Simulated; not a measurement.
**TlTeIO2: complex band structure**

Wanted: the relaxed cell of TlTeIO2, its band edges and its decay constants. It is built by putting Te for part of the O in the TlIO3 structure of space group R3m, with the volume rescaled by atomic radii. The parent structure comes from the Materials Project.

Main program and level: unnamed code; PBE DFT, plane waves, PAW files, in the first sound run; inputs show where later runs differ.

The structure was built from a prototype and need not be the compound's stable phase.

### 1. The starting structure

The structure is monoclinic, space group Cm (No. 8). The conventional cell has a = 6.964 Å, b = 6.817 Å, c = 4.873 Å, α = 90.00°, β = 91.71°, γ = 90.00°. Tl has 6 O at 3.18 to 3.46 Å and 3 Te at 3.18 to 3.46 Å nearest. Nearest to I lie 2 Te at 1.97 to 2.94 Å and 4 O at 1.97 to 2.94 Å. Nearest to O lie 1 I at 1.97 Å. Nearest to Te lie 2 I at 1.97 to 2.94 Å and 3 Tl at 3.18 to 3.46 Å. It derives from TlIO3. Te for part of the O in the TlIO3 structure of space group R3m. Farther neighbours and most contacts between anions are not listed.

### 2. Cell and atoms at rest

The substituted atoms don't fit the parent's cell, so cell and atoms relax together. A small smearing keeps the run stable in case the gap closes on the way.

Contents of input.yaml:

```yaml
crystal:
  lattice:
    - [3.4085965103, 1.9679541128, 2.8727062861]
    - [-3.4085965103, 1.9679541128, 2.8727062861]
    - [0.0, -3.9359082256, 2.8727062861]
  atoms:
    - { symbol: Tl, position: [0.00875085, 0.00875085, 0.00875085] }
    - { symbol: I, position: [0.50186733, 0.50186733, 0.50186733] }
    - { symbol: O, position: [0.90328765, 0.46189709, 0.46189709] }
    - { symbol: O, position: [0.46189709, 0.90328765, 0.46189709] }
    - { symbol: Te, position: [0.46189709, 0.46189709, 0.90328765] }
kpoints:
  mp_grid: { grid: [4, 4, 4] }
scf:
  occupations: { method: gaussian, width: 0.03 }
hamiltonian:
  xc: pbe
output:
  forces: true
  stress: true
relax:
  f_tol: 0.02
  max_steps: 60
  cell: {}
```

Command:

```sh
$ dft run input.yaml --threads 2 --pin off --max-ram 4096MiB --backend cpu --events-out ev --progress --plain --runs-dir out
```

Numbers of over 12 decimals in the logs are rounded to 6 here.

Output:

```text
Engine: dft, aarch64-unknown-linux-gnu
Pseudopotentials: kind: paw
Pseudopotential: Tl, paw, valence charge 13, recommended cutoff 420 eV (normal), Tl.paw
Pseudopotential: I, paw, valence charge 17, recommended cutoff 420 eV (normal), I.paw
Pseudopotential: O, paw, valence charge 6, recommended cutoff 420 eV (normal), O.paw
Pseudopotential: Te, paw, valence charge 16, recommended cutoff 420 eV (normal), Te.paw
Functional definition: PBE
  parameter kappa = 0.804
  parameter beta = 0.066725
  exchange = pbe_x(kappa = kappa, mu = beta*pi^2/3)
  correlation = pbe_c(beta = beta)
Crystal: 5 atoms, lattice volume = 115.620 Å³
Basis set: ecut = 420 eV, 2253 PW (Γ), exchange–correlation on 72×72×72 points (8 copies of the dense FFT grid, shifted against one another)
Bands: 35, of which v1, the nominal top of the filled ones, is band 29 counted from 1 (28 counted from 0)
Symmetry: 2 space group operations
Space group: Cm (ITA 8), of the structure as read, at distance tolerance 4.9e-5 Å
k-points: 24 of 64 (time reversal used)
Non-local potential: Tl, projectors of the file, l = 0: 2, l = 1: 2, l = 2: 2, l = 3: 1
Non-local potential: I, projectors of the file, l = 0: 2, l = 1: 2, l = 2: 2, l = 3: 2
Non-local potential: O, projectors of the file, l = 0: 2, l = 1: 2, l = 2: 1
Non-local potential: Te, projectors of the file, l = 0: 2, l = 1: 2, l = 2: 2, l = 3: 2
PAW form: soft (Blöchl's): semilocal exchange-correlation on the pseudo side does not see the compensation charge
PAW one-centre angular grid: Tl, 590 points (default); XC on 64 Gauss nodes
PAW one-centre angular grid: I, 590 points (default); XC on 64 Gauss nodes
PAW one-centre angular grid: O, 110 points (default); XC on 64 Gauss nodes
PAW one-centre angular grid: Te, 590 points (default); XC on 64 Gauss nodes
Initial density: superposition of atomic densities (neutral atoms: chi_scale 0, normalization atom), corrected by the library's trained network
Initial wavefunctions: pseudopotential atomic-orbital guess
Functional: x = pbe(κ = 0.804, μ = 0.219515), c = pbe(β = 0.066725)
SCF iter   1: F=—  HF=-27059.130870 eV  |F-HF|=—  |Δ(HF+E_count)|=         —  Δρ=8.56e-3  dr2=1.34e-1  ethr=1.77e-3  ⟨swp⟩=9.0  Hψ=4846  notcnv=0
preconditioner: auto → Resta (q_TF=auto, 2.432 Å⁻¹)  ε∞=4.3  [insulator: Δε(μ)=0.797 eV  Ē_g=11.720 eV  σ=0.030 eV  W_gap=1.00  n_scr=26 (ndim 8)  ℏωp=21.3 eV  f_vac=0.052  D(μ)=0.00/eV (n_scr^D=0)  ε∞_Penn≈4.3]
SCF iter   2: F=—  HF=-27059.113209 eV  |F-HF|=—  |Δ(HF+E_count)|=   1.77e-2  Δρ=5.38e-3  dr2=2.47e-2  ethr=2.30e-4  ⟨swp⟩=3.0  Hψ=1383  notcnv=0  defer=29
SCF iter   3: F=—  HF=-27059.109745 eV  |F-HF|=—  |Δ(HF+E_count)|=   3.46e-3  Δρ=1.84e-3  dr2=6.75e-3  ethr=4.25e-5  ⟨swp⟩=2.4  Hψ=1184  notcnv=0  defer=29
SCF iter   4: F=—  HF=-27059.109180 eV  |F-HF|=—  |Δ(HF+E_count)|=   5.65e-4  Δρ=8.65e-4  dr2=1.72e-3  ethr=1.16e-5  ⟨swp⟩=1.3  Hψ=828  notcnv=0  defer=29
SCF iter   5: F=—  HF=-27059.109054 eV  |F-HF|=—  |Δ(HF+E_count)|=   1.26e-4  Δρ=2.02e-4  dr2=1.06e-4  ethr=2.97e-6  ⟨swp⟩=2.0  Hψ=1060  notcnv=0  defer=29
SCF iter   6: F=—  HF=-27059.109083 eV  |F-HF|=—  |Δ(HF+E_count)|=   2.94e-5  Δρ=4.82e-5  dr2=6.47e-6  ethr=1.82e-7  ⟨swp⟩=2.2  Hψ=1313  notcnv=0  defer=29
SCF iter   7: F=—  HF=-27059.109129 eV  |F-HF|=—  |Δ(HF+E_count)|=   4.53e-5  Δρ=1.66e-5  dr2=5.71e-7  ethr=1.11e-8  ⟨swp⟩=2.0  Hψ=1317  notcnv=0  defer=29
SCF iter   8: F=-27059.109129 eV  HF=-27059.109129 eV  |F-HF|=3.95e-8  |Δ(HF+E_count)|=   7.94e-7  Δρ=5.20e-6  dr2=4.23e-8  ethr=1.72e-10  ⟨swp⟩=5.6  Hψ=3292  notcnv=0
SCF 1 converged in 8 iterations: F = -27059.109129 eV  dr2 = 4.23e-8
  greatest PAW one-centre occupation: 1.000 electrons in one spin orbital (limit 2), on the Te atom at site 4 (counted from 0), in its partial waves of l = 2
relax step   1: F+E_penalty+E_count = -27059.10912950 eV  Δ(F+E_penalty+E_count) = +0.000e0 eV  max|allowed force component| = 2.772e1 eV/Å  Δτ_max = 0.0000 Å  P = +31.429 GPa  Ω = 115.620 Å³  (8 SCF iters, dr2 threshold 1.00e-7 eV, accepted)
Crystal: 5 atoms, lattice volume = 118.039 Å³
Basis set: ecut = 420 eV, 2315 PW (Γ), exchange–correlation on 72×72×72 points (8 copies of the dense FFT grid, shifted against one another)
Initial density: handed on by an earlier stage of this run
Initial wavefunctions: those handed on with the density
iter 1 solved again at ethr=8.45e-4 eV; its pass at ethr=3.10e-3 eV (dr2=4.90e-1 eV) is discarded
SCF iter   1: F=—  HF=-27065.067786 eV  |F-HF|=—  |Δ(HF+E_count)|=         —  Δρ=1.66e-2  dr2=4.88e-1  ethr=8.45e-4  ⟨swp⟩=1.0  Hψ=5448  notcnv=0
preconditioner: auto → Kerker (q_TF=auto, 2.424 Å⁻¹)  [metal: Δε(μ)=0.025 eV  Ē_g=11.287 eV  σ=0.030 eV  W_gap=0.45  n_scr=26 (ndim 8)  ℏωp=21.1 eV  f_vac=0.059  D(μ)=0.98/eV (n_scr^D=0)]
SCF iter   2: F=—  HF=-27064.993156 eV  |F-HF|=—  |Δ(HF+E_count)|=   7.46e-2  Δρ=9.42e-3  dr2=1.81e-1  ethr=8.42e-4  ⟨swp⟩=2.3  Hψ=992  notcnv=0
SCF iter   3: F=—  HF=-27064.964842 eV  |F-HF|=—  |Δ(HF+E_count)|=   2.83e-2  Δρ=5.29e-3  dr2=5.04e-2  ethr=3.12e-4  ⟨swp⟩=3.1  Hψ=1537  notcnv=0  defer=5
SCF iter   4: F=—  HF=-27064.955659 eV  |F-HF|=—  |Δ(HF+E_count)|=   9.18e-3  Δρ=1.96e-3  dr2=7.08e-3  ethr=8.69e-5  ⟨swp⟩=3.0  Hψ=1495  notcnv=0  defer=36
SCF iter   5: F=—  HF=-27064.954690 eV  |F-HF|=—  |Δ(HF+E_count)|=   9.69e-4  Δρ=7.13e-4  dr2=1.96e-3  ethr=1.22e-5  ⟨swp⟩=2.0  Hψ=1108  notcnv=0  defer=36
SCF iter   6: F=—  HF=-27064.954528 eV  |F-HF|=—  |Δ(HF+E_count)|=   1.61e-4  Δρ=2.29e-4  dr2=1.25e-4  ethr=3.37e-6  ⟨swp⟩=2.0  Hψ=1037  notcnv=0  defer=36
SCF iter   7: F=—  HF=-27064.954633 eV  |F-HF|=—  |Δ(HF+E_count)|=   1.05e-4  Δρ=9.22e-5  dr2=2.15e-5  ethr=2.15e-7  ⟨swp⟩=2.0  Hψ=1355  notcnv=0  defer=36
SCF iter   8: F=—  HF=-27064.954650 eV  |F-HF|=—  |Δ(HF+E_count)|=   1.72e-5  Δρ=3.69e-5  dr2=4.26e-6  ethr=3.71e-8  ⟨swp⟩=2.5  Hψ=1417  notcnv=0  defer=36
SCF iter   9: F=—  HF=-27064.954653 eV  |F-HF|=—  |Δ(HF+E_count)|=   2.23e-6  Δρ=1.88e-5  dr2=1.02e-6  ethr=7.35e-9  ⟨swp⟩=2.0  Hψ=1380  notcnv=0  defer=36
SCF iter  10: F=-27064.954653 eV  HF=-27064.954653 eV  |F-HF|=1.11e-8  |Δ(HF+E_count)|=   4.33e-7  Δρ=7.60e-6  dr2=1.45e-7  ethr=8.62e-10  ⟨swp⟩=5.0  Hψ=3082  notcnv=0
SCF 2 converged in 10 iterations: F = -27064.954653 eV  dr2 = 1.45e-7
  greatest PAW one-centre occupation: 0.999 electrons in one spin orbital (limit 2), on the I atom at site 1 (counted from 0), in its partial waves of l = 2
[...]
relax step  23: F+E_penalty+E_count = -27067.41351640 eV  Δ(F+E_penalty+E_count) = -7.057e-5 eV  max|allowed force component| = 2.330e-2 eV/Å  Δτ_max = 0.0030 Å  P = -0.026 GPa  Ω = 144.465 Å³  energy of the carried Pulay correction = -2.151e-2 eV  (6 SCF iters, dr2 threshold 3.62e-8 eV, accepted)
relax step  24: F+E_penalty+E_count = -27067.41387671 eV  Δ(F+E_penalty+E_count) = -3.603e-4 eV  max|allowed force component| = 2.746e-3 eV/Å  Δτ_max = 0.0015 Å  P = +0.003 GPa  Ω = 144.315 Å³  energy of the carried Pulay correction = -2.118e-2 eV  (6 SCF iters, dr2 threshold 3.39e-8 eV, accepted)
relax step  25: F+E_penalty+E_count = -27067.46145452 eV  Δ(F+E_penalty+E_count) = -4.758e-2 eV  max|allowed force component| = 6.981e-3 eV/Å  Δτ_max = 0.0000 Å  P = +0.246 GPa  Ω = 144.315 Å³  stress off target by 7.81e-1 GPa  SCF on the basis re-selected at this cell (its energy is not comparable with the rows above)  (8 SCF iters)
relax step  26: F+E_penalty+E_count = -27067.46689099 eV  Δ(F+E_penalty+E_count) = -5.436e-3 eV  max|allowed force component| = 1.507e-1 eV/Å  Δτ_max = 0.0871 Å  P = -0.075 GPa  Ω = 145.545 Å³  energy of the carried Pulay correction = -1.994e-3 eV  (7 SCF iters, dr2 threshold 5.00e-7 eV, accepted)
relax step  27: F+E_penalty+E_count = -27067.45870704 eV  Δ(F+E_penalty+E_count) = +8.184e-3 eV  max|allowed force component| = 1.895e-1 eV/Å  Δτ_max = 0.0592 Å  P = -0.108 GPa  Ω = 147.018 Å³  energy of the carried Pulay correction = -4.468e-3 eV  (7 SCF iters, dr2 threshold 5.00e-7 eV, rejected (line search))
relax step  28: F+E_penalty+E_count = -27067.47047593 eV  Δ(F+E_penalty+E_count) = -3.585e-3 eV  max|allowed force component| = 6.036e-2 eV/Å  Δτ_max = 0.0353 Å  P = -0.015 GPa  Ω = 146.236 Å³  energy of the carried Pulay correction = -3.137e-3 eV  (11 SCF iters, accepted)
relax step  29: F+E_penalty+E_count = -27067.47125890 eV  Δ(F+E_penalty+E_count) = -7.830e-4 eV  max|allowed force component| = 2.374e-2 eV/Å  Δτ_max = 0.0209 Å  P = +0.017 GPa  Ω = 145.822 Å³  energy of the carried Pulay correction = -2.621e-3 eV  (6 SCF iters, dr2 threshold 2.28e-7 eV, accepted)
relax step  30: F+E_penalty+E_count = -27067.47120256 eV  Δ(F+E_penalty+E_count) = +5.635e-5 eV  max|allowed force component| = 8.595e-3 eV/Å  Δτ_max = 0.0072 Å  P = -0.014 GPa  Ω = 145.906 Å³  energy of the carried Pulay correction = -2.735e-3 eV  (6 SCF iters, dr2 threshold 3.52e-8 eV, accepted)
relax step  31: F+E_penalty+E_count = -27067.47652584 eV  Δ(F+E_penalty+E_count) = -5.323e-3 eV  max|allowed force component| = 7.581e-3 eV/Å  Δτ_max = 0.0000 Å  P = +0.018 GPa  Ω = 145.906 Å³  stress off target by 1.19e-1 GPa  SCF on the basis re-selected at this cell (its energy is not comparable with the rows above)  (8 SCF iters)
relax step  32: F+E_penalty+E_count = -27067.47640358 eV  Δ(F+E_penalty+E_count) = +1.223e-4 eV  max|allowed force component| = 8.034e-3 eV/Å  Δτ_max = 0.0127 Å  P = -0.020 GPa  Ω = 146.299 Å³  energy of the carried Pulay correction = -6.020e-4 eV  (7 SCF iters, dr2 threshold 3.54e-8 eV, accepted)
relax step  33: F+E_penalty+E_count = -27067.47657380 eV  Δ(F+E_penalty+E_count) = -1.702e-4 eV  max|allowed force component| = 3.078e-2 eV/Å  Δτ_max = 0.0135 Å  P = -0.057 GPa  Ω = 146.366 Å³  energy of the carried Pulay correction = -7.669e-4 eV  (7 SCF iters, dr2 threshold 1.80e-8 eV, accepted)
relax step  34: F+E_penalty+E_count = -27067.47673204 eV  Δ(F+E_penalty+E_count) = -1.582e-4 eV  max|allowed force component| = 4.524e-3 eV/Å  Δτ_max = 0.0052 Å  P = -0.014 GPa  Ω = 146.285 Å³  energy of the carried Pulay correction = -7.042e-4 eV  (6 SCF iters, dr2 threshold 5.92e-8 eV, accepted)
iter 1 solved again at ethr=8.27e-7 eV; its pass at ethr=3.10e-3 eV (dr2=4.80e-4 eV) is discarded
SCF iter   1: F=—  HF=-27067.475599 eV  |F-HF|=—  |Δ(HF+E_count)|=         —  Δρ=1.93e-4  dr2=1.81e-6  ethr=8.27e-7  ⟨swp⟩=3.8  Hψ=6671  notcnv=0
preconditioner: auto → Resta (q_TF=auto, 2.338 Å⁻¹)  ε∞=4.0  [insulator: Δε(μ)=1.263 eV  Ē_g=10.979 eV  σ=0.030 eV  W_gap=1.00  n_scr=32 (ndim 8)  ℏωp=18.9 eV  f_vac=0.131  D(μ)=0.00/eV (n_scr^D=0)  ε∞_Penn≈4.0]
SCF iter   2: F=—  HF=-27067.477103 eV  |F-HF|=—  |Δ(HF+E_count)|=   1.50e-3  Δρ=9.75e-5  dr2=5.10e-7  ethr=3.13e-9  ⟨swp⟩=3.0  Hψ=1523  notcnv=0
SCF iter   3: F=—  HF=-27067.477630 eV  |F-HF|=—  |Δ(HF+E_count)|=   5.27e-4  Δρ=2.37e-5  dr2=2.73e-7  ethr=8.80e-10  ⟨swp⟩=2.0  Hψ=1309  notcnv=0
SCF iter   4: F=—  HF=-27067.477652 eV  |F-HF|=—  |Δ(HF+E_count)|=   2.18e-5  Δρ=2.53e-6  dr2=3.08e-9  ethr=4.70e-10  ⟨swp⟩=2.0  Hψ=1258  notcnv=0
SCF iter   5: F=—  HF=-27067.477652 eV  |F-HF|=—  |Δ(HF+E_count)|=   2.27e-7  Δρ=6.15e-7  dr2=6.74e-10  ethr=5.31e-12  ⟨swp⟩=2.0  Hψ=1416  notcnv=0
SCF iter   6: F=—  HF=-27067.477652 eV  |F-HF|=—  |Δ(HF+E_count)|=   2.44e-9  Δρ=1.80e-7  dr2=1.18e-10  ethr=1.16e-12  ⟨swp⟩=2.0  Hψ=1200  notcnv=0
SCF iter   7: F=-27067.477652 eV  HF=-27067.477652 eV  |F-HF|=7.28e-12  |Δ(HF+E_count)|=  2.00e-10  Δρ=5.84e-8  dr2=1.14e-11  ethr=1.00e-12  ⟨swp⟩=5.0  Hψ=3143  notcnv=0
SCF 35 converged in 7 iterations: F = -27067.477652 eV  dr2 = 1.14e-11
relax step  35: F+E_penalty+E_count = -27067.47765206 eV  Δ(F+E_penalty+E_count) = -9.200e-4 eV  max|allowed force component| = 4.620e-3 eV/Å  Δτ_max = 0.0000 Å  P = -0.009 GPa  Ω = 146.285 Å³  stress off target by 3.25e-2 GPa  SCF on the basis re-selected at this cell (its energy is not comparable with the rows above)  (7 SCF iters)
basis re-selected at this cell: Δ(F+E_penalty+E_count) = -9.200e-4 eV, ΔP = +0.005 GPa vs the last step (what re-selecting the basis moved, of the pressure what is left beyond the Pulay correction that the steps carried, after the strain that the cell walked since its last selection, with what the two solves' SCF thresholds leave and, on support functions, any second-order correction that the steps lacked; it is no m [...]
SCF converged after 7 iterations
Free energy (F): -27067.477652 eV
Harris-Foulkes:  -27067.477652 eV  (|F-HF|=7.28e-12)
Internal energy: -27067.477652 eV  (E = F + TS)
E sigma→0 (E₀):  -27067.477652 eV
Fermi energy:    5.527332 eV
--- Per-component energies (eV) ---
  E_band       = -828.065277
  E_kinetic    = 1047.373391
  E_local      = -5947.496498  (includes V_loc(G=0)·N_el)
  E_nonlocal   = 12.346713
  E_hartree    = 2876.703072
  E_xc         = -628.724802
  E_vxc        = -559.974063  (∫ρ·V_xc dr)
  E_paw        = -19954.592526  (= ΣΔE_a)
  E_vpaw       = -1133.725727  (= ΣTr[D̂ρ^β])
  E_aug_tail   = 0.004671  (compensation charges beyond the density's cutoff)
  E_ewald      = -4473.091672
  E_smearing   = -0.000000  (= −TS)
  E_closure    = -0.000000  (closes the sum)
  Σ components = -27067.477652   (vs F -27067.477652, Δ=0.00e0)
--- Forces (eV/Å), atoms counted from 1 ---
  atom   1  Tl     0.00000000    -0.00115804    -0.00019170
  atom   2  I      0.00000000     0.00180538     0.00168191
  atom   3  O     -0.00040730    -0.00263191    -0.00058134
  atom   4  O      0.00040730    -0.00263191    -0.00058134
  atom   5  Te     0.00000000     0.00462085    -0.00033024
  max |Σ_I F_I| component: 4.38e-6 eV/Å
--- Stress (GPa, compression-positive) ---
       -0.018238      -0.000000       0.000000
       -0.000000      -0.027258      -0.016517
        0.000000      -0.016517       0.019895
  P = ⅓ Tr σ = -0.0085 GPa (-0.085 kbar)
--- Relaxed structure (31 steps of the walk, 29 accepted, 4 SCFs on fresh bases) ---
  F+E_penalty+E_count = -27067.47765206 eV   max|allowed force component| = 4.620e-3 eV/Å   (the final SCF, on the basis selected at the relaxed cell)
  cell:  # Å, volume = 146.2847 Å³
    - [3.306064, 1.728199, 2.899567]
    - [-3.306064, 1.728199, 2.899567]
    - [0.0, -5.192815, 4.089103]
  atoms:
    - { symbol: Tl, position: [0.0035225, 0.0035225, 0.129232] }
    - { symbol: I, position: [0.491579, 0.491579, 0.507128] }
    - { symbol: O, position: [0.860454, 0.431489, 0.397174] }
    - { symbol: O, position: [0.431489, 0.860454, 0.397174] }
    - { symbol: Te, position: [0.550655, 0.550655, 0.906993] }
```

Wall time 2.7 min (2 threads of Arm Neoverse V2, shared host); peak memory 0.44 GiB.

The steps of the relaxation (22 of 35):

| step | energy less that of the first step (eV) | largest force component (eV/Å) | pressure (GPa) | volume (Å³) |
| --- | --- | --- | --- | --- |
| 1 | 0.0000 | 27.7199 | 31.43 | 115.62 |
| 3 | -7.0384 | 2.0846 | 6.16 | 124.12 |
| 4 | -7.6513 | 0.8907 | 4.45 | 130.66 |
| 6 | -7.9890 | 0.4597 | 0.56 | 135.41 |
| 7 | -8.0043 | 0.1890 | -0.07 | 135.30 |
| 9 | -8.0139 | 0.0674 | 0.03 | 133.16 |
| 11 | -8.0146 | 0.0066 | -0.02 | 133.17 |
| 12* | -8.1874 | 0.0279 | 1.46 | 133.17 |
| 14 | -8.2631 | 0.1349 | 0.29 | 139.13 |
| 16 | -8.2798 | 0.2545 | -0.36 | 141.56 |
| 17 | -8.2889 | 0.2034 | -0.22 | 142.63 |
| 19 | -8.3040 | 0.1064 | 0.10 | 143.66 |
| 20 | -8.3045 | 0.0722 | 0.12 | 143.82 |
| 22 | -8.3043 | 0.0241 | -0.02 | 144.45 |
| 24 | -8.3047 | 0.0027 | 0.00 | 144.32 |
| 25* | -8.3523 | 0.0070 | 0.25 | 144.32 |
| 27 | -8.3496 | 0.1895 | -0.11 | 147.02 |
| 29 | -8.3621 | 0.0237 | 0.02 | 145.82 |
| 30 | -8.3621 | 0.0086 | -0.01 | 145.91 |
| 32 | -8.3673 | 0.0080 | -0.02 | 146.30 |
| 33 | -8.3674 | 0.0308 | -0.06 | 146.37 |
| 35* | -8.3685 | 0.0046 | -0.01 | 146.28 |

Relaxation steps marked * repeat the geometry before them on a plane-wave basis chosen anew for their cell, so energy and pressure can jump there. Other such steps can lie between the rows shown. Relaxation steps 10, 27 were tried and not accepted.

Forces are held to the 2 operations that the run works with; a distortion that breaks them can't arise in this run.

| cell as run | before | after | change |
| --- | --- | --- | --- |
| a (Å) | 4.873 | 4.725 | -3.0 % |
| b (Å) | 4.873 | 4.725 | -3.0 % |
| c (Å) | 4.873 | 6.610 | +35.6 % |
| α (°) | 88.78 | 84.70 | -4.6 % |
| β (°) | 88.78 | 84.70 | -4.6 % |
| γ (°) | 88.78 | 88.81 | +0.0 % |
| volume (Å³/atom) | 23.12 | 29.26 | +26.5 % |

The atoms that moved most (Å, as changes of fractional coordinates times the final cell):

| atom | dx | dy | dz | length |
| --- | --- | --- | --- | --- |
| Tl1 | 0.000 | -0.644 | 0.462 | 0.793 |
| Te5 | 0.000 | 0.288 | 0.530 | 0.603 |
| O3 | -0.041 | 0.210 | -0.477 | 0.523 |
| O4 | 0.041 | 0.210 | -0.477 | 0.523 |
| I2 | 0.000 | -0.063 | -0.038 | 0.074 |

This step gave:

```
free energy  : -27067.4777 eV
Fermi energy : 5.527 eV
pressure     : -0.008534 GPa
```

The largest force component on a free atom ends at 0.0046 eV/Å.

[end of part 1 of 3]

[Logs are printed without paths, hosts, clocks, repeated set-up lines and the standing remarks that a program may print on its own settings, such as how far it seeks lower states.]

[Hosts, paths, dates, database ids (printed as entryN), source tags and the programs' standing remarks are cut or masked in the printed files.]
